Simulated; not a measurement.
# MnS (Fm-3m): electron–phonon coupling and resistivity, part 2 of 6

Question: is the lattice of MnS (Fm-3m) stable, and if so, what are its coupling constant and resistivity?

DFT PBE, scalar-relativistic, plane waves, PAW; PAW set soft_1.

So far. Step 2 (Relaxing cell and atoms): The largest force is now zero by symmetry and the largest stress component 0.037 GPa, small enough for phonons. The relaxed cell has a = 5.119 Å (conventional setting).

### Step 3. Lattice stability: q 2×2×2, k 6×6×6

Couplings are defined for a stable lattice alone, so phonons come first.

File input.yaml:

```yaml
crystal:
  lattice:
    - [0.0, 2.5594052765, 2.5594052765]
    - [2.5594052765, 0.0, 2.5594052765]
    - [2.5594052765, 2.5594052765, 0.0]
  atoms:
    - { symbol: Mn, position: [0.0, 0.0, 0.0], spin: 4.5 }
    - { symbol: S, position: [0.5, 0.5, 0.5], spin: 0.16 }
kpoints:
  mp_grid: { grid: [6, 6, 6] }
hamiltonian:
  xc: pbe
  pseudopotentials: { kind: paw, paw: { folder: soft_1 } }
scf:
  occupations: { method: gaussian, width: 0.15 }
output:
  eigenvalues: true
  populations: true
magnetization:
  spin_polarized: true
phonons:
  method: dfpt
  qmesh: [2, 2, 2]
  temperatures: { t_max: 1000, t_step: 50 }
  qpath:
    path:
      - [[0.0, 0.0, 0.0], [0.5, 0.0, 0.5], [0.625, 0.25, 0.625]]
      - [[0.375, 0.375, 0.75], [0.0, 0.0, 0.0], [0.5, 0.5, 0.5], [0.5, 0.25, 0.75], [0.5, 0.0, 0.5]]
    npoints: 10
```

Launch:

```
$ dft run input.yaml --threads 4 --pin off --max-ram 12288MiB --backend cpu --events-out ev --progress --plain --runs-dir out
```

Numbers of over 12 decimals in the logs are rounded to 6 here.

The log of the run:

```text
[...]
Crystal: 2 atoms, lattice volume = 33.531 Å³
Basis set: ecut = 420 eV, 645 PW (Γ), exchange–correlation on 50×50×50 points (8 copies of the dense FFT grid, shifted against one another)
Bands: 17, of which v1, the nominal top of the filled ones, is band 11 counted from 1 (10 counted from 0)
Symmetry: 48 space group operations
[...]
k-points: 16 of 216
[...]
Starting moments: Σ|m| = 4.66 μB on 2 of 2 sites
[...]
SCF 1 converged in 11 iterations: F = -4801.860860 eV  dr2 = 1.97e-10
[...]
a single point of the input's cell can leave the moments in the input for a lower state (scf.lower_state_search): this run first made a single point of its cell. This run's own SCFs start from the density of the state that the single point found, with the moments in the input. The single point stayed on the moments in the input.
[...]
Stability of the state it starts from, as read at its close in the collinear treatment: not read negative (Ritz values of 1 − χ₀K, real part plus size of imaginary part, from 0.81 to 0.97, by its mixing steps under the symmetry group of the SCF that read it); its run was given moments
[...]
SCF iter   1: F=—  HF=-4801.860858 eV  |F-HF|=—  |Δ(HF+E_count)|=         —  Δρ=5.74e-7 (↑3.48e-7 ↓5.74e-7)  dr2=1.07e-10  dr2_m=1.59e-11  M=4.532 μB ∫|m|=4.532 μB  β_m=0.65  ethr=1.26e-7  ⟨swp⟩=3.5  Hψ=4528  notcnv=0
eigensolver tolerance schedule: the retry pair's looser diagonalisation over-reported the residual by 245692.03 of it (diagonalisation noise at an unbounded share of the residual, at the tolerance the schedule requests for it); recorded, not acted on — ethr = c·dr2/N_el stays at c = 1.0e-1
[...]
SCF iter   2: F=—  HF=-4801.860860 eV  |F-HF|=—  |Δ(HF+E_count)|=   1.76e-6  Δρ=3.90e-7 (↑2.89e-7 ↓3.90e-7)  dr2=1.08e-10  dr2_m=1.00e-11  M=4.532 μB ∫|m|=4.532 μB  β_m=0.30  ethr=1.00e-12  ⟨swp⟩=4.2  Hψ=1343  notcnv=0
[...]
SCF iter   4: F=-4801.860860 eV  HF=-4801.860860 eV  |F-HF|=0.00e0  |Δ(HF+E_count)|=  1.82e-12  Δρ=5.80e-8 (↑5.00e-8 ↓5.80e-8)  dr2=2.40e-12  dr2_m=1.50e-13  M=4.532 μB ∫|m|=4.532 μB  ethr=1.00e-12  ⟨swp⟩=4.5  Hψ=2077  notcnv=0
SCF 2 converged in 4 iterations: F = -4801.860860 eV  dr2 = 2.40e-12
[...]
SCF iter   5: F=-4801.860860 eV  HF=-4801.860860 eV  |F-HF|=9.09e-13  |Δ(HF+E_count)|=  9.09e-13  Δρ=1.11e-7 (↑8.67e-8 ↓1.11e-7)  dr2=2.87e-12  dr2_m=7.27e-13  M=4.532 μB ∫|m|=4.532 μB  ethr=1.00e-12  ⟨swp⟩=2.0  Hψ=1009  notcnv=0
SCF 3 converged in 5 iterations: F = -4801.860860 eV  dr2 = 2.87e-12
phonons: the bands overlap, so this run is a metal and interpolates without the dipole-dipole term. If the crystal is really an insulator or semiconductor, its LO-TO splitting is missing
NSCF: frozen V_eff on 16 k-points
[...]
DFPT response loops at q = (0, 0, 0) (fractional): preconditioner auto → Kerker (q_TF=auto, 2.524 Å⁻¹) (partly filled bands, converged f_vac=0.000); β = 1.00, the filter's whole step (`scf.mixing.beta` (0.30) is not read by the response loops under this deck's `scf.mixing.preconditioner`; to damp them name `kerker` or `kerker_dos`, under which they read `scf.mixing.beta`, and type it under 1.00, their step now; both keys bind the ground state too); Anderson in place of MSR1
[...]
SCF converged after 4 iterations
Magnetization: 4.5321 μB (12.7660 up, 8.2340 down)
Absolute magnetization: 4.5323 μB (∫|ρ↑−ρ↓|, with the PAW one-centre terms)
[...]
Per-site moments (μB) at R_I (Å): [(4.062280, 1.055755), (0.123225, 1.055755)]
Free energy (F): -4801.860860 eV
[...]
Internal energy: -4801.850298 eV  (E = F + TS)
E sigma→0 (E₀):  -4801.855579 eV
Entropy (-TS):   -0.010562 eV (-5.281 meV/atom)
Fermi energy:    11.113765 eV
[...]
--- Band table (eV; the first three rows and the last of 32) ---
  k-point 0 ↑: bands = [... 7 lower, 7.7109, 7.8128, 7.8128, 9.1039, 9.1039, 9.1039, 13.1614, 19.6808, ... 2 higher]
  k-point 1 ↑: bands = [... 7 lower, 7.0675, 7.8609, 7.8609, 8.5330, 9.9884, 9.9884, 14.5058, 18.2404, ... 2 higher]
  k-point 2 ↑: bands = [... 7 lower, 6.3033, 8.1499, 8.1499, 8.5777, 11.1306, 11.1306, 14.5086, 17.3607, ... 2 higher]
  k-point 15 ↓: bands = [... 7 lower, 6.8678, 11.3010, 12.1586, 12.3952, 12.5766, 12.6194, 15.5969, 18.3861, ... 2 higher]
--- Phonons (Γ-DFPT): 2 representative perturbations + reference (Σ response iterations 10) ---
  ASR residual: 9.203e-5 → 0.000e0 eV/Å²; symmetrization residual: 1.518e-10 eV/Å²
  ASR residual per site (eV/Å²): 4.63e-5 9.20e-5
  Γ frequencies (cm⁻¹): 0.00 0.00 0.00 215.24 215.24 215.24
--- Phonons (arbitrary-q DFPT): 3 irreducible q on the 2×2×2 mesh ---
  q = [0.0000, 0.0000, 0.0000] (star 1, of the zone-centre solve; hermiticity 8.79e-11, symmetrization 1.66e-12): -0.00 0.00 0.00 215.24 215.24 215.24
  q = [0.0000, 0.0000, -0.5000] (star 4, 2 solved perturbations on 68 of 216 k-point pairs; hermiticity 1.01e-13, symmetrization 2.64e-12): 133.25 133.25 159.62 159.62 199.61 266.60
  q = [0.0000, -0.5000, -0.5000] (star 3, 4 solved perturbations in 152 linear systems a pass and spin channel, the states on 46 of 216 k-point pairs; hermiticity 8.29e-7, symmetrization 1.97e-13): 91.91 91.91 118.34 241.14 241.14 273.45
  sum rule: each row above includes the acoustic sum rule's correction from the zone centre's row sums; it moved no ω² by more than (0.88 cm⁻¹)²
  mesh force constants: q→R imaginary residual 3.44e-17; ASR residual 9.203e-5 → 0.000e0 eV/Å²; symmetrization residual 2.665e-15 eV/Å²
  interpolated dispersion: 62 rows × 6 modes
  density of states and harmonic sums: on the 22×22×22 q-mesh, interpolated from the force constants of a 2×2×2 supercell (no non-analytic term)
  largest difference from the sums on the solved wave vectors: F 7.04e-2 eV, S 1.03e-4 and C_V 3.23e-5 eV/K
  zero-point energy: 0.063993 eV/cell   skipped modes (ω ≤ 0): 3   left out of the sums: 4.70e-5 of the cell's modes: C_V's classical limit lies that fraction below 3 k_B per atom; for a crystal, a wire or a layer, F and S can be off by more, and a phonons.interpolated_qmesh denser along its periods is the remedy for the sampling
--- Löwdin populations: 2 sites ---
  site symbol       q [e]    m [muB]
     0     Mn     14.0401     4.3157
     1      S      6.7947     0.1841
  spilling = 0.007863 (of n_electrons = 21.000000)
```

Run time: 9.3 s. Hardware: 4 threads of Intel Xeon Platinum 8488C (Sapphire Rapids), shared host; peak memory 0.73 GiB.

In the SCF lines HF is the Harris–Foulkes energy and dr2 the Hartree energy of the density residual, in eV; the loop may stop once dr2 is under the threshold and the program's other checks hold. Hψ counts applications of the Hamiltonian.

Numbers from this step:

```yaml
magnetization: 4.532 μB
absolute_magnetization: 4.532 μB
site_moments: 4.062, 0.1232 μB
zero_point_energy: 0.06399 eV/cell
share_of_imaginary_modes_in_the_plain_interpolation_between_solved_wavevectors: 0
highest_frequency_solved_or_plainly_interpolated: 273.4 cm⁻¹
debye_temperature_second_moment: 339 K
```

Solved on the 2×2×2 mesh alone; all other wavevectors are interpolated. Phonon branches along the path, in cm⁻¹:

```csv
point,branch 1,branch 2,branch 3,branch 4,branch 5,branch 6
Γ,0,0,0,215,215,215
halfway,75,75,141,217,224,224
X,92,92,118,241,241,273
halfway,95,108,120,234,243,270
U,104,121,138,216,246,260
jump to K,104,121,138,216,246,260
halfway,86,99,157,178,226,236
Γ,0,0,0,215,215,215
halfway,76,76,142,197,197,242
L,133,133,160,160,200,267
halfway,119,121,165,189,221,262
W,116,116,142,215,253,253
halfway,101,116,120,230,244,266
X,92,92,118,241,241,273
```

The phonon branches as a text plot (rows in cm⁻¹):

```
    268 |           *****                       ******       ****
    256 |         **     ***                  **      *******
    245 |        *  ************            **          *  ******
    234 |       ****   **    *****         *           *      **
    222 |  *****         *      ******  ***           *     **
    211 |******           *         *******          *   ***
    199 |                  *      **       **   *****  **
    188 |                   *    *           * *      *
    177 |                    ** *             **    **
    165 |                   *  *             *  *******
    154 |                  *    *                      **
    142 |      **         *                 *            ***
    131 |    **  ***     *       *              *****       *
    120 |           ************           *   *     ************
    108 |   *          *  ** **   **          *            ****
     97 |           ******     **         *                   ***
     85 |       ****            *            *
     74 |  *   *                 *  *       *
     63 |    **                   **     * *
     51 |   *                     **      *
     40 | **                        **
     28 |                               **
     17 | *                          *  *
      6 |*                            **
         Γ           X  U|K            Γ         L        W     X
```

Lowest modes at the softest wavevector of the mesh. The modes at q = (0.000, 0.500, 0.500) (shares of kinetic energy by element, %):

```csv
mode,frequency (cm⁻¹),Mn %,S %
1,91.9,81,19
2,91.9,81,19
3,118.3,93,7
4,241.1,19,81
5,241.1,19,81
6,273.4,7,93
```

Displacements in mode 1 (91.9 cm⁻¹), the largest set to 1, in the home cell:
```
Mn1  0.00 -0.08  1.00
S2   0.00  0.05 -0.62
```

Displacements in mode 6 (273.4 cm⁻¹), the largest set to 1, in the home cell:
```
Mn1  0.22  0.00  0.00
S2  -1.00  0.00  0.00
```

Among the solved wavevectors the lowest mode, translations apart, is 91.9 cm⁻¹, so these are real on this k mesh.

### Step 4. Resistivity: q 2×2×2, k 6×6×6, scattering 8×8×8

The cheapest meshes give a first estimate and the cost of a run.

Changes to input.yaml since step 3:

```diff
@@ -29 +29,5 @@
     npoints: 10
+  electrical_resistivity:
+    mesh: [8, 8, 8]
+    temperatures: [20.0, 50.0, 77.0, 100.0, 150.0, 200.0, 300.0, 400.0, 600.0, 800.0]
+  electron_occupations: "off"
```

The log of the run:

```text
[...]
Crystal: 2 atoms, lattice volume = 33.531 Å³
Basis set: ecut = 420 eV, 645 PW (Γ), exchange–correlation on 50×50×50 points (8 copies of the dense FFT grid, shifted against one another)
Bands: 17, of which v1, the nominal top of the filled ones, is band 11 counted from 1 (10 counted from 0)
Symmetry: 48 space group operations
[...]
k-points: 16 of 216
[...]
Starting moments: Σ|m| = 4.66 μB on 2 of 2 sites
[...]
SCF 1 converged in 11 iterations: F = -4801.860860 eV  dr2 = 1.97e-10
[...]
SCF iter   4: F=-4801.860860 eV  HF=-4801.860860 eV  |F-HF|=0.00e0  |Δ(HF+E_count)|=  1.82e-12  Δρ=5.80e-8 (↑5.00e-8 ↓5.80e-8)  dr2=2.40e-12  dr2_m=1.50e-13  M=4.532 μB ∫|m|=4.532 μB  ethr=1.00e-12  ⟨swp⟩=4.5  Hψ=2077  notcnv=0
SCF 2 converged in 4 iterations: F = -4801.860860 eV  dr2 = 2.40e-12
[...]
SCF iter   5: F=-4801.860860 eV  HF=-4801.860860 eV  |F-HF|=9.09e-13  |Δ(HF+E_count)|=  9.09e-13  Δρ=1.11e-7 (↑8.67e-8 ↓1.11e-7)  dr2=2.87e-12  dr2_m=7.27e-13  M=4.532 μB ∫|m|=4.532 μB  ethr=1.00e-12  ⟨swp⟩=2.0  Hψ=1009  notcnv=0
SCF 3 converged in 5 iterations: F = -4801.860860 eV  dr2 = 2.87e-12
[...]
SCF iter   4: F=-4801.860860 eV  HF=-4801.860860 eV  |F-HF|=1.82e-12  |Δ(HF+E_count)|=  1.82e-12  Δρ=5.77e-8 (↑5.03e-8 ↓5.77e-8)  dr2=2.35e-12  dr2_m=1.51e-13  M=4.532 μB ∫|m|=4.532 μB  ethr=1.00e-12  ⟨swp⟩=2.0  Hψ=1352  notcnv=0
SCF 4 converged in 4 iterations: F = -4801.860860 eV  dr2 = 2.35e-12
[...]
SCF converged after 4 iterations
Magnetization: 4.5321 μB (12.7660 up, 8.2340 down)
Absolute magnetization: 4.5323 μB (∫|ρ↑−ρ↓|, with the PAW one-centre terms)
[...]
Per-site moments (μB) at R_I (Å): [(4.062280, 1.055755), (0.123225, 1.055755)]
Free energy (F): -4801.860860 eV
[...]
Internal energy: -4801.850298 eV  (E = F + TS)
E sigma→0 (E₀):  -4801.855579 eV
Entropy (-TS):   -0.010562 eV (-5.281 meV/atom)
Fermi energy:    11.113765 eV
[...]
--- Band table (eV; the first three rows and the last of 32) ---
  k-point 0 ↑: bands = [... 7 lower, 7.7109, 7.8128, 7.8128, 9.1039, 9.1039, 9.1039, 13.1614, 19.6808, ... 2 higher]
  k-point 1 ↑: bands = [... 7 lower, 7.0675, 7.8609, 7.8609, 8.5330, 9.9884, 9.9884, 14.5058, 18.2404, ... 2 higher]
  k-point 2 ↑: bands = [... 7 lower, 6.3033, 8.1499, 8.1499, 8.5777, 11.1306, 11.1306, 14.5086, 17.3607, ... 2 higher]
  k-point 15 ↓: bands = [... 7 lower, 6.8678, 11.3010, 12.1586, 12.3952, 12.5766, 12.6194, 15.5969, 18.3861, ... 2 higher]
[...]
ASR residual: 8.901e-5 → 0.000e0 eV/Å²; symmetrization residual: 1.009e-11 eV/Å²
  ASR residual per site (eV/Å²): 4.79e-5 8.90e-5
  Γ frequencies (cm⁻¹): 0.00 0.00 0.00 215.24 215.24 215.24
--- Phonons (arbitrary-q DFPT): 3 irreducible q on the 2×2×2 mesh ---
[...]
interpolated dispersion: 62 rows × 6 modes
[...]
--- Electrical resistivity: potentials and phonons of a 2×2×2 supercell ---
  scattering by harmonic phonons alone, with no dipole-dipole term; scattering by other electrons, impurities, surfaces and spin disorder is left out, and so is spin–orbit coupling
  the resistivity is that of a variational response, whose dependence on the energy is improved iteratively
  at the Fermi level of each mesh (of a tensor a third of its trace):
           mesh   spin    states/(eV spin)  plasma energy (eV)         λ      λ_tr    ħω_log (meV)
          8×8×8     up              0.4639              3.7746    0.3934    0.4566          17.786
          8×8×8   down              0.4705              2.9047    0.3293    0.4092          18.625
          4×4×4     up              0.3493              2.7161    0.2226    0.3582          18.380
          4×4×4   down              0.4158              2.4935    0.2454    0.3069          18.892
  resistivity on the deck's mesh, µΩ·cm:
     T (K)       trace/3  mesh converged            xx            yy            zz    lowest order   relaxation time
     20.00     1.2137e-2              no     1.2137e-2     1.2137e-2     1.2137e-2       2.4856e-2         1.4475e-2
     50.00     7.0925e-1              no     7.0925e-1     7.0925e-1     7.0924e-1        1.0022e0         7.2612e-1
     77.00      2.4481e0              no      2.4481e0      2.4481e0      2.4481e0        2.9496e0          2.3296e0
    100.00      4.4013e0              no      4.4013e0      4.4013e0      4.4013e0        4.9233e0          4.0333e0
    150.00      8.9410e0              no      8.9410e0      8.9410e0      8.9410e0        9.3614e0          7.9202e0
    200.00      1.3334e1              no      1.3334e1      1.3334e1      1.3334e1        1.3704e1          1.1691e1
    300.00      2.1683e1              no      2.1683e1      2.1683e1      2.1683e1        2.2123e1          1.8903e1
    400.00      2.9782e1              no      2.9782e1      2.9782e1      2.9782e1        3.0419e1          2.5922e1
    600.00      4.5800e1              no      4.5800e1      4.5800e1      4.5800e1        4.7148e1          3.9830e1
    800.00      6.1840e1              no      6.1840e1      6.1840e1      6.1840e1        6.4382e1          5.3768e1
  mean free path at 20 K (of a tensor a third of its trace): 16091 nm by what each carries, 10391 by the Fermi surface alone
  Hall coefficient in a weak field at 20 K (a third of the trace): -4.256e-10 m³/C (how far it moves between the two finest meshes is not known); by each state's relaxation time: -4.449e-10 m³/C; by a constant relaxation time: 5.420e-11 m³/C
[...]
the resistivity times a path that all electrons share, by the Fermi surface of the deck's mesh alone (a third of the trace): 1.261e-15 Ω·m²
  not converged in the mesh (λ; λ_tr; the resistivity at 20 K by 23.48 %; the resistivity at 50 K by 16.37 %; the resistivity at 77 K by 21.60 %; the resistivity at 100 K by 22.96 %; the resistivity at 150 K by 24.12 %; the resistivity at 200 K by 25.10 %; the resistivity at 300 K by 26.35 %; the resistivity at 400 K by 26.12 %; the resistivity at 600 K by 26.02 %; the resistivity at 800 K by 24.75 %): between neighb [...]
  vibrations of 8 cells: unjudged by the run; compare a larger repeat
  the changes of the potential over all sites missed a rigid shift's by 0.00 % (the site terms' by 0.00 %)
  between the force constants' wavevectors the phonons are obtained by Fourier interpolation alone: phonons.electron_occupations is off
--- Löwdin populations: 2 sites ---
  site symbol       q [e]    m [muB]
     0     Mn     14.0401     4.3157
     1      S      6.7947     0.1841
  spilling = 0.007863 (of n_electrons = 21.000000)
```

The job ended after 19 s (4 threads; peak memory 0.74 GiB).

This step gave:

```
resistivity at 300 K                            : 21.68 μΩ cm
resistivity times mean free path                : 12.61, 12.61, 12.61 × 10⁻¹⁶ Ω m² (xx, yy, zz)
coupling λ by branch                            : 0.058, 0.0696, 0.0965, 0.0608, 0.0339, 0.0425 (branches by rank of frequency)
coupling constant λ, spin up                    : 0.3934
coupling constant λ, spin down                  : 0.3293
log mean phonon energy ħω_log, spin up          : 17.79 meV
log mean phonon energy ħω_log, spin down        : 18.63 meV
density of states at the Fermi level, spin up   : 0.4639 states/eV a spin and cell
density of states at the Fermi level, spin down : 0.4705 states/eV a spin and cell
transport coupling constant λ_tr, spin up       : 0.4566, 0.4566, 0.4566 (xx, yy, zz)
transport coupling constant λ_tr, spin down     : 0.4092, 0.4092, 0.4092 (xx, yy, zz)
Drude plasma energy, spin up                    : 3.775, 3.775, 3.775 eV (xx, yy, zz)
Drude plasma energy, spin down                  : 2.905, 2.905, 2.905 eV (xx, yy, zz)
```

Phonon-limited, linearised Boltzmann equation on a 8x8x8 mesh. Table of resistivity, along x by temperature:

```
temperature (K)  resistivity, along x (μΩ cm)
             20                        0.0121
             50                         0.709
             77                          2.45
            100                          4.40
            150                          8.94
            200                          13.3
            300                          21.7
            400                          29.8
            600                          45.8
            800                          61.8
```

By its own test the run is not converged in the mesh. λ = 0.361 and 21.7 μΩ cm at 300 K. The run's own test puts 26 % between its two finest meshes on the component of the resistivity at 300 K that moves most, so it is not converged. By the run's own test λ of one spin channel moves by 43 % between its two finest scattering meshes.

(Continued in part 3 of 6.)

[Logs are printed without paths, hosts, clocks, repeated set-up lines and the standing remarks that a program may print on its own settings, such as how far it seeks lower states.]

[Hosts, paths, dates, database ids (printed as entryN), source tags and the programs' standing remarks are cut or masked in the printed files.]
